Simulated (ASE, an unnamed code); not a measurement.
# A ladder of settings on Li(100) slab under a Al skin (120 atoms), part 2 of 3

Aim: see how far forces and energy of Li(100) slab under a Al skin (120 atoms) move when the settings change, and what each change costs. A setting counts as converged where the r.m.s. difference of forces stays under 1 % of the r.m.s. force.

unnamed code; Kohn-Sham DFT, PBE, PAW (set soft_2), plane waves.

The cell: 100 Li and 20 Al. The Brillouin zone is sampled at Γ only, in a cell whose shortest periodic width is 14 Å.

So far. Step 3 (Dispersion D3(BJ)+ATM): Forces differ from the reference by 28 meV/Å r.m.s., 23 % of their size. The program warns that the dispersion model switches parameters near this geometry, so part of the change in forces and pressure may be an artefact.

## 4. Spin polarised

Spin is switched on, but no starting moments are typed.

This step: Kohn-Sham DFT, PBE, PAW (set soft_2), plane waves (unnamed code).

Input file input.yaml:

```yaml
crystal:
  lattice:
    - [17.55, 0.0, 0.0]
    - [0.0, 14.04, 0.0]
    - [0.0, 0.0, 22.775]
  atoms:
    [... the 120 atom lines of step 2 ...]
kpoints:
  mp_grid: { grid: [1, 1, 1] }
hamiltonian:
  xc: pbe
scf:
  occupations: { method: fermi_dirac, width: 0.1 }
output:
  forces: true
  populations: true
  dos:
    method: { smearing: { sigma: 0.08 } }
    de: 0.1
    projected: { site_lists: { Al: [Al], Li: [Li] } }
  eigenvalues: true
magnetization:
  spin_polarized: true
```

On the command line:

```
$ dft run input.yaml --threads 8 --pin off --max-ram 15872MiB --backend cpu --events-out ev --progress --plain --runs-dir out
```

Numbers of over 12 decimals in the logs are rounded to 6 here.

Log:

```text
[...]
Crystal: 120 atoms, lattice volume = 5611.806 Å³
Basis set: ecut = 420 eV, 109729 PW (Γ), exchange–correlation on 240×192×320 points (8 copies of the dense FFT grid, shifted against one another)
Bands: 300, of which v1, the nominal top of the filled ones, is band 180 counted from 1 (179 counted from 0)
Symmetry: 1 space group operations
[...]
k-points: 1
[...]
SCF iter   1: F=—  HF=-31211.833355 eV  |F-HF|=—  |Δ(HF+E_count)|=         —  Δρ=5.82e-3 (↑5.82e-3 ↓5.82e-3)  dr2=1.88e2  dr2_m=0.00e0  M=0.000 μB ∫|m|=0.000 μB  β_m=0.30  ethr=3.10e-3  ⟨swp⟩=14.0  Hψ=2287  notcnv=0  defer=26
[...]
spin=Collinear: LDOS preconditioning applied to the charge; magnetization (m = ρ↑ − ρ↓) channel mixes plain (no charge-response kernel on spin).
SCF iter   2: F=—  HF=-31199.363155 eV  |F-HF|=—  |Δ(HF+E_count)|=    1.25e1  Δρ=3.84e-3 (↑3.84e-3 ↓3.84e-3)  dr2=8.12e1  dr2_m=0.00e0  M=0.000 μB ∫|m|=0.000 μB  β_m=0.58  ethr=3.10e-3  ⟨swp⟩=3.0  Hψ=443  notcnv=0  defer=36
SCF iter   3: F=—  HF=-31192.848800 eV  |F-HF|=—  |Δ(HF+E_count)|=    6.51e0  Δρ=1.40e-3 (↑1.40e-3 ↓1.40e-3)  dr2=1.32e1  dr2_m=0.00e0  M=0.000 μB ∫|m|=0.000 μB  β_m=0.79  ethr=3.10e-3  ⟨swp⟩=5.0  Hψ=858  notcnv=0  defer=33
[...]
SCF iter  14: F=—  HF=-31192.142438 eV  |F-HF|=—  |Δ(HF+E_count)|=   2.45e-6  Δρ=5.44e-7 (↑5.44e-7 ↓5.44e-7)  dr2=1.72e-7  dr2_m=0.00e0  M=0.000 μB ∫|m|=0.000 μB  β_m=0.88  ethr=7.05e-9  ⟨swp⟩=2.0  Hψ=279  notcnv=0  defer=3
SCF iter  15: F=-31192.142438 eV  HF=-31192.142438 eV  |F-HF|=6.92e-9  |Δ(HF+E_count)|=   2.97e-8  Δρ=1.70e-7 (↑1.70e-7 ↓1.70e-7)  dr2=1.90e-8  dr2_m=0.00e0  M=0.000 μB ∫|m|=0.000 μB  ethr=2.78e-11  ⟨swp⟩=23.0  Hψ=1920  notcnv=0
SCF 1 converged in 15 iterations: F = -31192.142438 eV  dr2 = 1.90e-8
[...]
SCF converged after 15 iterations
Magnetization: 0.0000 μB (180.0000 up, 180.0000 down)
Absolute magnetization: 0.0000 μB (∫|ρ↑−ρ↓|)
[...]
Per-site moments (μB) at R_I (Å): [(0.0, 1.245952), (0.0, 1.232372), (0.0, 1.227165), (0.0, 1.238241), (0.0, 1.235025), (0.0, 1.258785), (0.0, 1.245925), (0.0, 1.237963), [...]
Free energy (F): -31192.142438 eV
[...]
Internal energy: -31190.430643 eV  (E = F + TS)
E sigma→0 (E₀):  -31191.286540 eV
Entropy (-TS):   -1.711794 eV (-14.265 meV/atom)
Fermi energy:    -1.101670 eV
[...]
Σ components = -31192.142438   (vs F -31192.142438, Δ=0.00e0)
--- Forces (eV/Å), atoms counted from 1 ---
  atom   1  Li     0.00173328    -0.02776625    -0.00247137
  atom   2  Li    -0.03730125    -0.00602502     0.03436678
  atom   3  Li     0.02479589    -0.07562814    -0.04552116
  atom   4  Li     0.00566840     0.01934996     0.07714193
[...]
atom 120  Al    -0.02523208    -0.01913889    -0.40057958
  max |Σ_I F_I| component: 1.05e-4 eV/Å
--- Band table (eV) ---
[...]
--- Löwdin populations: 120 sites ---
  site symbol       q [e]    m [muB]
     0     Li      2.8672     0.0000
     1     Li      2.9113     0.0000
     2     Li      2.9196     0.0000
[...]
119     Al      3.3783     0.0000
  spilling = 0.026489 (of n_electrons = 360.000000)
```

Elapsed: 78 s, on 8 threads of Arm Neoverse V2, shared host; peak memory 8.3 GiB; 10 min of CPU time.

The program notes that spin was on with no starting moments and the stability of the SCF solution was not settled.

Forces differ from the reference by 0.006 meV/Å r.m.s., 0.0054 % of their size. It took 78 s and 15 cycles; the reference's time can't be set against it, since the two runs asked for unlike analyses. The run ended on the unpolarised solution; from a start without moments that doesn't show that none is preferred.

Numbers from this run:

* free energy: -31192.1424 eV
* free energy per atom: -259.9345 eV/atom
* SCF cycles: 15
* r.m.s. force component: 0.1207 eV/Å
* longest force: 0.4504 eV/Å
* Fermi energy: -1.102 eV
* levels partly filled by over 2 per cent: 48
* spilling of the projection: 0.02649

Length of the force by element and coordination:

```
element  coordination  atoms  mean length of the force (eV/Å)  spread   least    most
     Al           all     20                            0.398  0.0241   0.353   0.450
     Li           all    100                            0.108   0.094  0.0139   0.327
     Li             9     20                           0.0317  0.0096  0.0139  0.0467
     Li            13     40                            0.185   0.105  0.0183   0.327
     Li            14     40                           0.0702  0.0275  0.0176   0.141
```

States in the cell by windows of 1 eV, zero at the Fermi level; the larger projections on atomic orbitals stand beside the total:

```
from (eV)  to (eV)  total up  total down  Li s  Al p  Al s
      -14       -7       0.0         0.0   0.0   0.0   0.0
       -7       -6       0.1         0.1   0.0   0.0   0.1
       -6       -5       4.9         4.9   2.5   1.1   6.2
       -5       -4       6.6         6.6   1.9   2.5   8.7
       -4       -3       7.4         7.4   2.8   2.9   9.0
       -3       -2      11.8        11.8  18.3   1.4   3.5
       -2       -1      19.2        19.2  25.4  10.0   1.5
       -1        0      29.1        29.1  31.8  18.2   1.5
        0        1      37.4        37.4  25.9  20.5   2.4
        1        2      19.2        19.2   6.1  12.3   1.3
        2        3      30.7        30.7  16.8  14.0   3.2
```

The curve was stored every 0.10 eV, coarse against its broadening of 0.08 eV, so these counts are rough.

The stored curve holds about 158 of the 360 electrons; the rest, give or take the few that broadening carries across the Fermi level, lie in deeper levels below its range.

The levels nearest the highest filled one (over half full), pooled over k-points and spins:

```
level less the highest filled one (eV)  occupation
                                -0.149        0.88
                                -0.149        0.88
                               -0.0596       0.748
                               -0.0596       0.748
                                     0       0.621
                                     0       0.621
                                0.0644       0.463
                                0.0644       0.463
                                0.0663       0.458
                                0.0663       0.458
                                 0.192       0.194
                                 0.192       0.194
```

## 5. Cutoff 350 eV

A lower cutoff means fewer plane waves; the question is what that does to the forces. It goes from 420 to 350 eV.

input.yaml, the sections that differ from step 4:

```yaml
output:
  forces: true
  populations: intrinsic
  dos:
    method: { smearing: { sigma: 0.15 } }
    de: 0.1
    projected: { site_lists: { Al: [Al], Li: [Li] } }
  eigenvalues: true
basis:
  ecutwfc: "350 eV"
# crystal, kpoints, hamiltonian, scf: as in step 4
# magnetization: removed
```

Log:

```text
Warning: basis.ecutwfc = 350 eV is below the records' recommended 420 eV, and the density's cutoff is lower with it unless basis.ecutrho_ratio is high enough to keep the records' density cutoff: compare with a run at a higher cutoff
[...]
Crystal: 120 atoms, lattice volume = 5611.806 Å³
Basis set: ecut = 350 eV, 83539 PW (Γ), exchange–correlation on 216×180×288 points (8 copies of the dense FFT grid, shifted against one another)
Bands: 300, of which v1, the nominal top of the filled ones, is band 180 counted from 1 (179 counted from 0)
Symmetry: 1 space group operations
[...]
k-points: 1
[...]
SCF iter   1: F=—  HF=-31192.363598 eV  |F-HF|=—  |Δ(HF+E_count)|=         —  Δρ=1.81e-3  dr2=5.62e0  ethr=1.77e-3  ⟨swp⟩=13.0  Hψ=2097  notcnv=0  defer=24
[...]
SCF iter   7: F=—  HF=-31192.040490 eV  |F-HF|=—  |Δ(HF+E_count)|=   2.98e-7  Δρ=1.12e-6  dr2=3.11e-7  ethr=2.41e-9  ⟨swp⟩=2.0  Hψ=293  notcnv=0  defer=30
SCF iter   8: F=-31192.040491 eV  HF=-31192.040491 eV  |F-HF|=1.24e-8  |Δ(HF+E_count)|=   1.01e-7  Δρ=3.63e-7  dr2=4.27e-8  ethr=2.78e-11  ⟨swp⟩=23.0  Hψ=1678  notcnv=0
SCF 1 converged in 8 iterations: F = -31192.040491 eV  dr2 = 4.27e-8
[...]
SCF converged after 8 iterations
Free energy (F): -31192.040491 eV
[...]
Internal energy: -31190.328701 eV  (E = F + TS)
E sigma→0 (E₀):  -31191.184596 eV
Entropy (-TS):   -1.711789 eV (-14.265 meV/atom)
Fermi energy:    -1.101107 eV
[...]
Σ components = -31192.040491   (vs F -31192.040491, Δ=0.00e0)
--- Forces (eV/Å), atoms counted from 1 ---
  atom   1  Li     0.00173604    -0.02777154    -0.00240895
  atom   2  Li    -0.03731273    -0.00602430     0.03431477
  atom   3  Li     0.02480103    -0.07565298    -0.04547350
  atom   4  Li     0.00567023     0.01935997     0.07696457
[...]
atom 120  Al    -0.02511529    -0.01902165    -0.39922757
  max |Σ_I F_I| component: 5.37e-5 eV/Å
--- Band table (eV) ---
[...]
--- intrinsic populations: 120 sites ---
  site symbol       q [e]
     0     Li      2.9664
     1     Li      2.9797
     2     Li      2.9893
[...]
119     Al      3.5032
  spilling = 0.000000 (of n_electrons = 360.000000)
```

The job ended after 32 s (8 threads; peak memory 4 GiB).

The program notes that the cutoff lies under the one recommended for these potentials.

Forces differ from the reference by 0.45 meV/Å r.m.s., 0.37 % of their size, within a tolerance of 1 %; the energy by +0.85 meV/atom.

## 6. Accuracy high

The program's preset is set to high. The cutoff stays at 420 eV, so this doesn't test the plane-wave basis.

input.yaml, as its differences from that of step 5:

```diff
@@ -17,3 +17,3 @@
   dos:
-    method: { smearing: { sigma: 0.15 } }
+    method: { smearing: { sigma: 0.1 } }
     de: 0.1
@@ -21,3 +21,2 @@
   eigenvalues: true
-basis:
-  ecutwfc: "350 eV"
+accuracy: high
```

Log:

```text
[...]
Crystal: 120 atoms, lattice volume = 5611.806 Å³
Basis set: ecut = 420 eV, 109729 PW (Γ), exchange–correlation on 270×216×360 points (8 copies of the dense FFT grid, shifted against one another)
Bands: 300, of which v1, the nominal top of the filled ones, is band 180 counted from 1 (179 counted from 0)
Symmetry: 1 space group operations
[...]
k-points: 1
[...]
SCF iter   1: F=—  HF=-31192.463905 eV  |F-HF|=—  |Δ(HF+E_count)|=         —  Δρ=1.81e-3  dr2=5.64e0  ethr=1.77e-3  ⟨swp⟩=10.0  Hψ=1921  notcnv=0  defer=28
[...]
SCF iter   7: F=—  HF=-31192.142437 eV  |F-HF|=—  |Δ(HF+E_count)|=   2.01e-8  Δρ=9.55e-7  dr2=2.97e-7  ethr=2.49e-9  ⟨swp⟩=2.0  Hψ=292  notcnv=0  defer=31
SCF iter   8: F=-31192.142438 eV  HF=-31192.142438 eV  |F-HF|=1.08e-8  |Δ(HF+E_count)|=   7.10e-8  Δρ=3.48e-7  dr2=3.97e-8  ethr=2.78e-11  ⟨swp⟩=34.0  Hψ=2384  notcnv=0
SCF 1 converged in 8 iterations: F = -31192.142438 eV  dr2 = 3.97e-8
[...]
SCF converged after 8 iterations
Free energy (F): -31192.142438 eV
[...]
Internal energy: -31190.430647 eV  (E = F + TS)
E sigma→0 (E₀):  -31191.286542 eV
Entropy (-TS):   -1.711790 eV (-14.265 meV/atom)
Fermi energy:    -1.101690 eV
[...]
Σ components = -31192.142438   (vs F -31192.142438, Δ=0.00e0)
--- Forces (eV/Å), atoms counted from 1 ---
  atom   1  Li     0.00173297    -0.02776832    -0.00247063
  atom   2  Li    -0.03730039    -0.00602463     0.03435585
  atom   3  Li     0.02479768    -0.07563163    -0.04551919
  atom   4  Li     0.00567094     0.01935193     0.07715853
[...]
atom 120  Al    -0.02523491    -0.01912730    -0.40057541
  max |Σ_I F_I| component: 4.27e-5 eV/Å
--- Band table (eV) ---
[...]
--- intrinsic populations: 120 sites ---
  site symbol       q [e]
     0     Li      2.9664
     1     Li      2.9797
     2     Li      2.9893
[...]
119     Al      3.5034
  spilling = 0.000000 (of n_electrons = 360.000000)
```

Run time: 41 s. Hardware: 8 threads; peak memory 5.5 GiB; 5.1 min of CPU time.

Forces differ from the reference by 0.001 meV/Å r.m.s., 0.0012 % of their size. The change had no effect here: energy, forces and cycles are those of the reference.

## 7. Support functions high

The cell is solved in localised support functions.

This step: Kohn-Sham DFT, PBE, PAW (set soft_2), localised support functions (high) (unnamed code).

input.yaml, the sections that differ from step 6:

```yaml
scf:
  occupations: { method: fermi_dirac, width: 0.1 }
  eigensolver: { kind: { support_functions: { accuracy: high } } }
  mixing: { beta: 0.2 }
  max_iter: 150
output:
  forces: true
  populations: true
  dos:
    method: { smearing: { sigma: 0.08 } }
    de: 0.1
    projected: { site_lists: { Al: [Al], Li: [Li] } }
  eigenvalues: true
# crystal, kpoints, hamiltonian: as in step 6
# accuracy: removed
```

Log:

```text
Warning: scf.eigensolver.kind.support_functions: disabling space-group detection — the functions' gradient is summed over unrotated k-points, so no spatial operation reduces the k-mesh or symmetrises the density; time reversal is kept, so that k and −k are solved as one point where they differ and the mesh holds both, and exact exchange and, on two spinor components, a DFT+U term hold to it where the run has them: [...]
settings of this run that can trade accuracy for cost: scf.eigensolver.kind.support_functions [...]
Engine: dft, aarch64-unknown-linux-gnu
Pseudopotentials: kind: paw
Pseudopotential: Li, paw, valence charge 3, recommended cutoff 420 eV (normal), Li.paw
Pseudopotential: Al, paw, valence charge 3, recommended cutoff 420 eV (normal), Al.paw
[... 5 lines on functional and potentials left out ...]
Crystal: 120 atoms, lattice volume = 5611.806 Å³
Basis set: ecut = 420 eV, 109729 PW (Γ), exchange–correlation on 240×192×320 points (8 copies of the dense FFT grid, shifted against one another)
Bands: 216, of which v1, the nominal top of the filled ones, is band 180 counted from 1 (179 counted from 0)
Symmetry: 1 space group operations
k-points: 1
[... 5 lines on functional and potentials left out ...]
Initial density: superposition of atomic densities (neutral atoms: chi_scale 0, normalization atom)
Initial wavefunctions: pseudopotential atomic-orbital guess
Functional: x = pbe(κ = 0.804, μ = 0.219515), c = pbe(β = 0.066725)
SCF iter   1: F=—  HF=-31201.442588 eV  |F-HF|=—  |Δ(HF+E_count)|=         —  Δρ=1.11e-2  dr2=1.72e2  ethr=1.00e-1
preconditioner: auto → Resta (q_TF=auto, 1.726 Å⁻¹)  ε∞=12.1  [metal: Δε(μ)=0.021 eV  Ē_g=2.663 eV  σ=0.100 eV  W_gap=0.05  n_scr=478 (ndim 8)  ℏωp=6.3 eV  f_vac=0.392  D(μ)=53.05/eV (n_scr^D=214)  ε∞_Penn≈6.5  vacuum switching off (levels at the Fermi level)]
SCF iter   2: F=—  HF=-31205.253461 eV  |F-HF|=—  |Δ(HF+E_count)|=    3.81e0  Δρ=9.36e-3  dr2=1.24e2  ethr=4.79e-2
SCF iter   3: F=—  HF=-31200.921618 eV  |F-HF|=—  |Δ(HF+E_count)|=    4.33e0  Δρ=7.34e-3  dr2=7.83e1  ethr=3.45e-2  κ⁻¹=1.0e0(r=1)
SCF iter   4: F=—  HF=-31193.533181 eV  |F-HF|=—  |Δ(HF+E_count)|=    7.39e0  Δρ=3.07e-3  dr2=6.24e0  ethr=2.18e-2  κ⁻¹=9.9e-5(r=2)
SCF iter   5: F=—  HF=-31192.957141 eV  |F-HF|=—  |Δ(HF+E_count)|=   5.76e-1  Δρ=2.17e-3  dr2=3.46e0  ethr=1.73e-3  κ⁻¹=7.5e-5(r=3)
SCF iter   6: F=—  HF=-31192.240613 eV  |F-HF|=—  |Δ(HF+E_count)|=   7.17e-1  Δρ=1.09e-3  dr2=1.59e0  ethr=9.62e-4  κ⁻¹=6.1e-6(r=4)
SCF iter   7: F=—  HF=-31192.336986 eV  |F-HF|=—  |Δ(HF+E_count)|=   9.64e-2  Δρ=1.19e-3  dr2=1.82e0  ethr=4.42e-4  κ⁻¹=4.5e-6(r=5)
SCF iter   8: F=—  HF=-31192.248942 eV  |F-HF|=—  |Δ(HF+E_count)|=   8.80e-2  Δρ=1.53e-3  dr2=1.65e0  ethr=4.42e-4  κ⁻¹=3.3e-6(r=6)
[...]
WARN: output.eigenvalues: not made: the band table holds the support functions' own levels, none solved on their whole grid: all bands hold charge; raise scf.n_extra_bands. The run goes on to what it still can, and will not end as completed
SCF converged after 43 iterations
Stability not checked: this state was not tested for a lower state beside it, because the mixer in use, unlike msr1, does not test its closes by its own steps (another_mixer; see scf.mixing.algorithm and scf.lower_state_search)
Free energy (F): -31192.182202 eV
Harris-Foulkes:  -31192.182202 eV  (|F-HF|=3.48e-8)
Internal energy: -31190.470839 eV  (E = F + TS)
E sigma→0 (E₀):  -31191.326521 eV
Entropy (-TS):   -1.711364 eV (-14.261 meV/atom)
Fermi energy:    -1.101841 eV
--- Per-component energies (eV) ---
  E_band       = -10057.549867
  E_kinetic    = 2419.950720
  E_local      = -65931.080148  (includes V_loc(G=0)·N_el)
  E_nonlocal   = -3112.628392
  E_softening  = -0.000044  (part of E_nonlocal)
  E_grid_corr  = -0.002032  (part of E_nonlocal)
  E_hartree    = 29828.396680
  E_xc         = -1715.457261
  E_vxc        = -1759.855706  (∫ρ·V_xc dr)
  E_paw        = -11438.865760  (= ΣΔE_a)
  E_vpaw       = -1330.729979  (= ΣTr[D̂ρ^β])
  E_aug_tail   = 0.001453  (compensation charges beyond the density's cutoff)
  E_ewald      = 18759.212056
  E_smearing   = -1.711364  (= −TS)
  E_closure    = 0.000000  (closes the sum)
  E_support_correction = -0.000187  (second-order, or where that is not computed along the SCF)
  E_support_correction_error = 1.6e-7  (of E_support_correction; not in F)
  Σ components = -31192.182202   (vs F -31192.182202, Δ=0.00e0)
--- Forces (eV/Å), atoms counted from 1 ---
  atom   1  Li     0.00171971    -0.02774798    -0.00222898
  atom   2  Li    -0.03727994    -0.00599370     0.03430216
  atom   3  Li     0.02474790    -0.07554950    -0.04567053
  atom   4  Li     0.00566185     0.01934758     0.07733809
  atom   5  Li     0.02579955     0.02160045     0.27659848
  atom   6  Al    -0.01252970    -0.01470566    -0.45012121
  atom   7  Li    -0.00314159     0.02745546    -0.00742160
  atom   8  Li     0.02810624     0.00987350     0.05039897
[...]
atom  13  Li     0.00344215     0.00655086    -0.01723877
  atom  14  Li     0.02732265    -0.00006114     0.07670987
[...]
atom 119  Li     0.04953551     0.01630506     0.31272844
  atom 120  Al    -0.02521838    -0.01910419    -0.40074202
  max |Σ_I F_I| component: 2.17e-3 eV/Å
--- Band table (eV) ---
  k-point 0: bands = ["-48.4758", "-48.4665", "-48.4557", "-48.4544", [... 200 levels ...], "-0.4174", "-0.4158", "-0.4124", "-0.4067", "-0.3563", "-0.3472", "-0.3393", "-0.3163", "-0.2629", "-0.2583", "-0.2558", "-0.2434"]
--- Löwdin populations: 120 sites ---
  site symbol       q [e]
     0     Li      2.8672
     1     Li      2.9112
     2     Li      2.9194
[...]
119     Al      3.3783
  spilling = 0.026521 (of n_electrons = 360.000000)
settings of this run that can trade accuracy for cost: scf.eigensolver.kind.support_functions [...]
Error: the band table holds the support functions' own levels, none solved on their whole grid: all bands hold charge; raise scf.n_extra_bands
```

Run time: 10 min. Hardware: 8 threads; peak memory 8.9 GiB.

The run ended with an error after its SCF cycle had converged; no result of it is taken.

The program's message: “Error: the band table holds the support functions' own levels, none solved on their whole grid: all bands hold charge; raise scf.n_extra_bands”

[end of part 2 of 3]

[Logs are printed without paths, hosts, clocks, repeated set-up lines and the standing remarks that a program may print on its own settings, such as how far it seeks lower states.]

[Hosts, paths, dates, database ids (printed as entryN), source tags and the programs' standing remarks are cut or masked in the printed files.]
